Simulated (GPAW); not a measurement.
# 1T-NiO2 monolayer: work function by functional and basis, part 2 of 3

Aim: the work function of both faces of 1T-NiO2 monolayer, and its spread over functionals and bases. Where a layer proves gapped, the work function hangs on where the smearing puts the Fermi level, and the band edges take its place.

GPAW 26.7.0; GPAW, PAW setups; layer in a repeated cell with vacuum, relaxation of atoms and in-plane cell (the session's first sound run).

So far, upper work function (eV): step 3 (the slab's potential, PBE, GPAW) 7.47; step 4 (revPBE) 7.33.

## 5. Self-consistent run: xc = "LDA"

The same geometry under LDA, to see how far the functional moves the levels against the vacuum.

run.py

```python
import json
import numpy as np
from ase import Atoms
from gpaw import GPAW, PW

slab = Atoms(
    ['O', 'Ni', 'O'],
    positions=[
        [1.39939, 0.80794, 7.00000],
        [-0.00000, -0.00000, 7.96872],
        [-0.00000, 1.61588, 8.93744]],
    cell=[[2.79879, -0.0, 0.0], [-1.39939, 2.42382, 0.0], [0.0, 0.0, 15.9374]],
    pbc=[True, True, False])

slab.calc = GPAW(mode=PW(500), xc='LDA', kpts={'size': (12, 12, 1), 'gamma': True},
                 occupations={'name': 'fermi-dirac', 'width': 0.05}, nbands='160%',
                 convergence={'density': 1e-05}, maxiter=200,
                 poissonsolver={'dipolelayer': 'xy'},
                 symmetry={'tolerance': 1e-3}, txt='slab.txt')
result = {}
energy = slab.get_potential_energy()
fermi = slab.calc.get_fermi_level()
v = slab.calc.get_electrostatic_potential().mean((0, 1)) - fermi
n = slab.calc.get_pseudo_density().mean((0, 1))
L = slab.cell[2, 2]
z = np.arange(len(v)) * L / len(v)
low, high = slab.positions[:, 2].min(), slab.positions[:, 2].max()
below, above = np.interp([low - 4.8, high + 4.8], z, v)
slopes = [np.interp(x, z, np.gradient(v, z)) for x in (low - 4.8, high + 4.8)]
eps = np.array([[slab.calc.get_eigenvalues(k, s) for k in range(len(slab.calc.get_ibz_k_points()))]
                for s in range(slab.calc.get_number_of_spins())]) - fermi
top, bottom = eps[eps < 0].max(), eps[eps > 0].min()
dipole = slab.get_dipole_moment()[2]
print(f'energy {energy:.4f} eV, Fermi level {fermi:.4f} eV, dipole {dipole:.5f} e A')
print(f'potential 4.8 A off the faces, from the Fermi level: lower {below:.4f} eV, upper {above:.4f} eV')
print(f'slope of the potential there: lower {slopes[0]:.5f}, upper {slopes[1]:.5f} eV/A')
print(f'nearest levels on the mesh: {top:.4f} and {bottom:.4f} eV')
print('magnetic moment', round(slab.get_magnetic_moment(), 3))
result.update(energy=energy, fermi=fermi, dipole=dipole, below=below, above=above, slopes=slopes, edges=[top, bottom],
              z=z.tolist(), v=v.tolist(), n=n.tolist(), positions=slab.positions.tolist(),
              forces=slab.get_forces(apply_constraint=False).tolist(), moments=slab.get_magnetic_moments().tolist())
json.dump(result, open('result.json', 'w'))
```

Run with:

```sh
OMP_NUM_THREADS=1 OPENBLAS_NUM_THREADS=1 python run.py
```

It took 16 s on 1 thread of Arm Neoverse V2, shared host; peak memory 0.17 GiB.

This step gave:

| Item | Value |
| --- | --- |
| levels nearest the Fermi level on the mesh | -0.6321, 0.6049 eV from the Fermi level |
| upper work function | 7.799 eV |
| lower work function | 7.807 eV |
| upper ionisation energy | 8.431 eV |

The electrostatic potential energy of an electron (without an applied field's), less the Fermi level, planar mean by z:

```
z (Å)  electrostatic potential energy of an electron (without an applied field's), less the Fermi level, planar mean (eV)
    0                                                                                                                7.80
    1                                                                                                                7.81
    2                                                                                                                7.81
    3                                                                                                                7.81
    4                                                                                                                7.80
    5                                                                                                                7.79
    6                                                                                                                7.10
    7                                                                                                               -11.7
    8                                                                                                               -14.9
    9                                                                                                               -10.7
   10                                                                                                                7.24
   11                                                                                                                7.78
   12                                                                                                                7.80
   13                                                                                                                7.80
   14                                                                                                                7.80
   15                                                                                                                7.80
```

The highest filled level lies 0.632 eV under the Fermi level, so the ionisation energy from the upper face is 7.799 + 0.632 = 8.431 eV, against 8.158 eV in the base run.

## 6. Self-consistent run: xc = "vdW-DF2"

The same geometry under vdW-DF2, to see how far the functional moves the levels against the vacuum (the van der Waals functionals take revPBE setups).

run.py: that of step 5 with these lines changed.

```diff
@@ -14,3 +14,3 @@
 
-slab.calc = GPAW(mode=PW(500), xc='LDA', kpts={'size': (12, 12, 1), 'gamma': True},
+slab.calc = GPAW(mode=PW(500), xc='vdW-DF2', kpts={'size': (12, 12, 1), 'gamma': True},
                  occupations={'name': 'fermi-dirac', 'width': 0.05}, nbands='160%',
```

Elapsed: 22 s, on 1 thread; peak memory 0.28 GiB.

Numbers from this step:

| Property | Result |
| --- | --- |
| levels nearest the Fermi level on the mesh | -0.7494, 0.7223 eV from the Fermi level |
| upper work function | 8.116 eV |
| lower work function | 8.124 eV |
| upper ionisation energy | 8.866 eV |

Table of electrostatic potential energy of an electron (without an applied field's), less the Fermi level, planar mean by z:

```
z (Å)  electrostatic potential energy of an electron (without an applied field's), less the Fermi level, planar mean (eV)
  0.0                                                                                                                8.12
  0.5                                                                                                                8.13
  1.0                                                                                                                8.13
  1.5                                                                                                                8.12
  2.0                                                                                                                8.12
  2.5                                                                                                                8.12
  3.0                                                                                                                8.12
  3.5                                                                                                                8.12
  4.0                                                                                                                8.12
  4.5                                                                                                                8.11
  5.0                                                                                                                8.09
  5.5                                                                                                                7.97
  6.0                                                                                                                7.31
  6.5                                                                                                                3.05
  7.0                                                                                                               -11.7
  7.5                                                                                                               -9.17
  8.0                                                                                                               -15.4
  8.5                                                                                                               -8.75
  9.0                                                                                                               -10.7
  9.5                                                                                                                4.14
 10.0                                                                                                                7.46
 10.5                                                                                                                7.99
 11.0                                                                                                                8.09
 11.5                                                                                                                8.11
 12.0                                                                                                                8.11
 12.5                                                                                                                8.11
 13.0                                                                                                                8.12
 13.5                                                                                                                8.12
 14.0                                                                                                                8.12
 14.5                                                                                                                8.12
 15.0                                                                                                                8.12
 15.5                                                                                                                8.12
```

The highest filled level lies 0.749 eV under the Fermi level, so the ionisation energy from the upper face is 8.116 + 0.749 = 8.866 eV, against 8.158 eV in the base run.

## 7. Self-consistent run: xc = "RPBE"

The same geometry under RPBE, to see how far the functional moves the levels against the vacuum.

run.py: that of step 6 with these lines changed.

```diff
@@ -14,3 +14,3 @@
 
-slab.calc = GPAW(mode=PW(500), xc='vdW-DF2', kpts={'size': (12, 12, 1), 'gamma': True},
+slab.calc = GPAW(mode=PW(500), xc='RPBE', kpts={'size': (12, 12, 1), 'gamma': True},
                  occupations={'name': 'fermi-dirac', 'width': 0.05}, nbands='160%',
```

It took 17 s on 1 thread; peak memory 0.18 GiB.

This step gave:

| Item | Value |
| --- | --- |
| levels nearest the Fermi level on the mesh | -0.7067, 0.6816 eV from the Fermi level |
| upper work function | 7.327 eV |
| lower work function | 7.335 eV |
| upper ionisation energy | 8.033 eV |

Electrostatic potential energy of an electron (without an applied field's), less the Fermi level, planar mean against z:

```
z (Å)  electrostatic potential energy of an electron (without an applied field's), less the Fermi level, planar mean (eV)
  0.0                                                                                                                7.33
  0.5                                                                                                                7.34
  1.0                                                                                                                7.34
  1.5                                                                                                                7.34
  2.0                                                                                                                7.34
  2.5                                                                                                                7.33
  3.0                                                                                                                7.33
  3.5                                                                                                                7.33
  4.0                                                                                                                7.33
  4.5                                                                                                                7.33
  5.0                                                                                                                7.31
  5.5                                                                                                                7.22
  6.0                                                                                                                6.62
  6.5                                                                                                                2.50
  7.0                                                                                                               -12.1
  7.5                                                                                                               -9.38
  8.0                                                                                                               -15.5
  8.5                                                                                                               -8.98
  9.0                                                                                                               -11.1
  9.5                                                                                                                3.57
 10.0                                                                                                                6.76
 10.5                                                                                                                7.23
 11.0                                                                                                                7.31
 11.5                                                                                                                7.32
 12.0                                                                                                                7.32
 12.5                                                                                                                7.33
 13.0                                                                                                                7.33
 13.5                                                                                                                7.33
 14.0                                                                                                                7.33
 14.5                                                                                                                7.33
 15.0                                                                                                                7.33
 15.5                                                                                                                7.33
```

The highest filled level lies 0.707 eV under the Fermi level, so the ionisation energy from the upper face is 7.327 + 0.707 = 8.033 eV, against 8.158 eV in the base run.

## 8. OptPBE vdW: xc = "optPBE-vdW"

The same geometry under optPBE-vdW, to see how far the functional moves the levels against the vacuum (the van der Waals functionals take revPBE setups).

run.py: that of step 7 with these lines changed.

```diff
@@ -14,3 +14,3 @@
 
-slab.calc = GPAW(mode=PW(500), xc='RPBE', kpts={'size': (12, 12, 1), 'gamma': True},
+slab.calc = GPAW(mode=PW(500), xc='optPBE-vdW', kpts={'size': (12, 12, 1), 'gamma': True},
                  occupations={'name': 'fermi-dirac', 'width': 0.05}, nbands='160%',
```

Run time: 22 s. Hardware: 1 thread; peak memory 0.28 GiB.

Numbers from this step:

```
dipole along the normal                    : 3.90e-4 e·Å
levels nearest the Fermi level on the mesh : -0.7194, 0.6936 eV from the Fermi level
upper work function                        : 7.786 eV
lower work function                        : 7.794 eV
upper ionisation energy                    : 8.506 eV
```

The highest filled level lies 0.719 eV under the Fermi level, so the ionisation energy from the upper face is 7.786 + 0.719 = 8.506 eV, against 8.158 eV in the base run.

(Part 2 of 3 ends here.)

[Logs are printed without paths, hosts, clocks, repeated set-up lines and the standing remarks that a program may print on its own settings, such as how far it seeks lower states.]

[Hosts, paths, dates, database ids (printed as entryN), source tags and the programs' standing remarks are cut or masked in the printed files.]
